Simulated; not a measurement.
**From the built cell to a ladder of functionals: random rock-salt alloy of NbC and TiC**

Aim: a relaxed structure, and a measure of how much its gap and residual forces hang on the functional.

Program: an electronic-structure code. Level of theory: Kohn-Sham DFT, LDA, PAW set soft_1, plane waves; other functionals as single points. Results are calculated unless marked as measured.

## Step 1: Set-up

The cell holds 64 atoms: 20 Nb, 32 C and 12 Ti. Its edges and angles: a = 8.834 Å, b = 8.834 Å, c = 8.834 Å, α = 90.0°, β = 90.0°, γ = 90.0°. Rock-salt NbC, 2 x 2 x 2 conventional cells, 12 of 32 Nb sites given to Ti at random (x = 0.375), lattice by Vegard's rule (a = 4.417 A); not relaxed, displaced by a Gaussian of 0.02 A.

## Step 2: The script

The script builds the cell with ASE, from fixed seeds where it draws at random, so the run can be repeated from this text alone. The 2×2×2 mesh is chosen so that along the periodic directions points times cell width come to 17.6 Å or more. A smearing of 0.05 eV is typed, narrow for a metal. The PAW files are read from a folder beside the script (unnamed code's set soft_1), and the density starts from superposed atoms. These files were made with PBE and serve the other functionals as an approximation. No cutoff is typed, so the potentials' recommended one is used (420 eV). Relaxations have a force tolerance of 0.05 eV/Å and at most 68 steps, at fixed cell. Other functionals then run as single points, where residual forces and pressure hint at how far their own minimum lies, scaled by the stiffness.

File workflow.py:

```python
import time
import warnings
import numpy as np
from ase.build import bulk
from ase.neighborlist import neighbor_list
import dft as az

warnings.simplefilter("ignore", az.DeckWarning)
u = bulk('NbC', 'rocksalt', a=4.4168, cubic=True)
atoms = u.repeat([2, 2, 2])
rng = np.random.default_rng(40101)
sites = rng.permutation([a.index for a in atoms if a.symbol == 'Nb'])
new = ['Ti'] * 12
for k, e in zip(sites, new): atoms[k].symbol = e
atoms.rattle(0.02, seed=40101)
atoms.wrap()
bond_cut = {('C', 'Nb'): 2.81, ('C', 'Ti'): 2.76}  # longest bond (A)
print("formula", atoms.get_chemical_formula(mode="reduce") if len(atoms) < 20 else atoms.get_chemical_formula())
print("cell (A, deg)", np.round(atoms.cell.cellpar(), 3))

def setup(atoms):
    return (
        az.Crystal.from_ase(atoms)
        .calculation()
        .functional("lda")
        .pseudopotentials("paw", paw={"folder": "./paw"}, xc_functional="pbe")
        .kpoints(2, 2, 2)
        .occupations("gaussian", width=0.05)
    )

def relaxed(atoms):
    steps = []
    calc = setup(atoms).relax(force_tolerance=0.05, max_steps=68).forces()
    keep = lambda event: steps.append(event["data"]) if event["event"] == "relax_step" and event["data"].get("accepted", True) else None
    try:
        az.Session.from_yaml(calc.to_yaml()).plan(threads=4).execute(on_event=keep)
    except az.NonConvergedError as error:
        print("relaxation stopped at the step limit:", str(error).split(". ")[0])
    final = atoms.copy()
    final.set_cell(steps[-1].get("cell_ang", atoms.cell))
    final.positions = steps[-1]["positions_ang"]
    print(f"{len(steps)} steps, energy change {steps[-1]['lagrangian_ev'] - steps[0]['lagrangian_ev']:+.3f} eV, largest force component {steps[-1]['allowed_force_max_ev_ang']:.3f} eV/A", flush=True)
    return final

def gap_of(report):
    e = np.concatenate(report["eigenvalues_ev"]); f = np.concatenate(report["occupations"])
    f = f / f.max()  # a half-filled level counts on both sides, so the gap is then zero
    return e[f > 0.3].max(), e[f < 0.7].min()

free = atoms.copy()
free.set_constraint()
before = setup(free).forces().band_table().stress().run(threads=4).report
start = time.time()
final = relaxed(atoms)
final.set_constraint()
print(f"relaxation took {time.time() - start:.0f} s; cell now", final.cell.cellpar().round(3))
after = setup(final).forces().band_table().stress().run(threads=4).report
print("              F (eV/atom)  largest force  gap (eV)  P (GPa)")
for name, r in (("as built", before), ("relaxed", after)):
    homo, lumo = gap_of(r)
    print(f"{name:12s} {r['free_energy_ev'] / len(atoms):12.5f} {np.linalg.norm(r['forces_ev_ang'], axis=1).max():14.3f} {max(lumo - homo, 0):9.3f} {np.trace(r['stress_gpa']) / 3:8.2f}")

def bonds(a):
    i, j, d = neighbor_list("ijd", a, bond_cut)
    pair = np.array(["-".join(sorted(p)) for p in zip(np.array(a.symbols)[i], np.array(a.symbols)[j])])
    return {str(p): (int((pair == p).sum() // 2), round(float(d[pair == p].mean()), 3), round(float(d[pair == p].std()), 3)) for p in sorted(set(pair))}

print("bonds as built (count, mean, spread):", bonds(atoms))
print("bonds relaxed:                       ", bonds(final))
print("other functionals on the relaxed geometry")
print("    functional  rms force (eV/A)  gap (eV)  P (GPa)  time (s)")
for xc, vdw in [("rpbe", None), ("pbe", "d4"), ("revpbe", "d3bj")]:
    start = time.time()
    try:
        r = setup(final).functional(xc, dispersion=vdw or 'none').forces().band_table().stress().run(threads=4).report
    except az.DftError as error:
        print(xc, 'failed:', str(error)[:110])
        continue
    homo, lumo = gap_of(r)
    print(f"{xc + ('+' + vdw if vdw else ''):>14s} {np.sqrt(np.mean(np.square(r['forces_ev_ang']))):17.3f} {max(lumo - homo, 0):9.3f} {np.trace(r['stress_gpa']) / 3:8.2f} {time.time() - start:9.1f}", flush=True)
```

Started as:

```sh
python workflow.py
```

The log of the run:

```text
formula C32Nb20Ti12
cell (A, deg) [ 8.834  8.834  8.834 90.    90.    90.   ]
7 steps, energy change -0.836 eV, largest force component 0.048 eV/A
relaxation took 242 s; cell now [ 8.834  8.834  8.834 90.    90.    90.   ]
              F (eV/atom)  largest force  gap (eV)  P (GPa)
as built      -1969.96160          1.362     0.000    -8.17
relaxed       -1969.97466          0.048     0.000    -8.82
bonds as built (count, mean, spread): {'C-Nb': (120, 2.21, 0.026), 'C-Ti': (72, 2.207, 0.024)}
bonds relaxed:                        {'C-Nb': (120, 2.218, 0.028), 'C-Ti': (72, 2.193, 0.019)}
other functionals on the relaxed geometry
    functional  rms force (eV/A)  gap (eV)  P (GPa)  time (s)
          rpbe             0.021     0.000     7.69      29.8
        pbe+d4             0.020     0.000    -1.41      30.3
   revpbe+d3bj             0.020     0.000    -7.51      29.7
```

The job ended after 6.6 min (4 threads of Intel Xeon Platinum 8488C (Sapphire Rapids), shared host; peak memory 5.2 GiB; 25 min of CPU time).

## Step 3: What the run shows

Relaxation steps 3, 5, 7, 10, 11 were tried and not accepted.

The atoms that moved most (Å):

```csv
atom,dx,dy,dz,length
C14,0.037,-0.071,-0.005,0.080
Nb3,-0.017,-0.003,-0.072,0.074
C44,0.045,0.022,-0.049,0.070
Nb63,-0.032,-0.056,0.025,0.069
Nb25,-0.062,0.018,0.025,0.069
C56,0.040,0.054,-0.013,0.068
Nb1,-0.019,0.055,-0.031,0.066
C52,-0.025,-0.038,-0.045,0.064
```

These labels count atoms from 1, where the script counts from 0.

## Step 4: What came out

```
energy gained by relaxing              : 13.1 meV/atom
largest force                          : 1.4 → 0.048 eV/Å
pressure                               : -8.17 → -8.82 GPa
residual force on the relaxed geometry : 0.020 eV/Å (PBE+D4) to 0.021 eV/Å (RPBE)
pressure under the other functionals   : -7.5 GPa (revpbe+D3(BJ)) to 7.7 GPa (RPBE), against -8.8 GPa for the relaxing one
```

Relaxing lowers the energy by 13.1 meV/atom over 7 accepted steps, the start counted, which includes undoing the random displacements of the start. Mean bond lengths within the typed cutoffs (spread in brackets): C-Nb 2.210 (0.026) → 2.218 (0.028) Å; C-Ti 2.207 (0.024) → 2.193 (0.019) Å. On that geometry RPBE leaves the largest residual forces, 0.021 eV/Å r.m.s. against 0.011 for the functional that relaxed it. Bands overlap or touch in every run, so the cell is a metal at this level and any non-zero gap printed is a spacing between sampled levels. A metal needs a dense mesh, and this one wasn't tested. The files' partial waves and projectors were made with PBE, which enters the differences between functionals.

[Logs are printed without paths, hosts, clocks, repeated set-up lines and the standing remarks that a program may print on its own settings, such as how far it seeks lower states.]

[Hosts, paths, dates, database ids (printed as entryN), source tags and the programs' standing remarks are cut or masked in the printed files.]

[Scripts of this kind were picked in part by their result: those with far moves, changed bonds, near-zero gaps or large misses at database cells are mostly left out.]
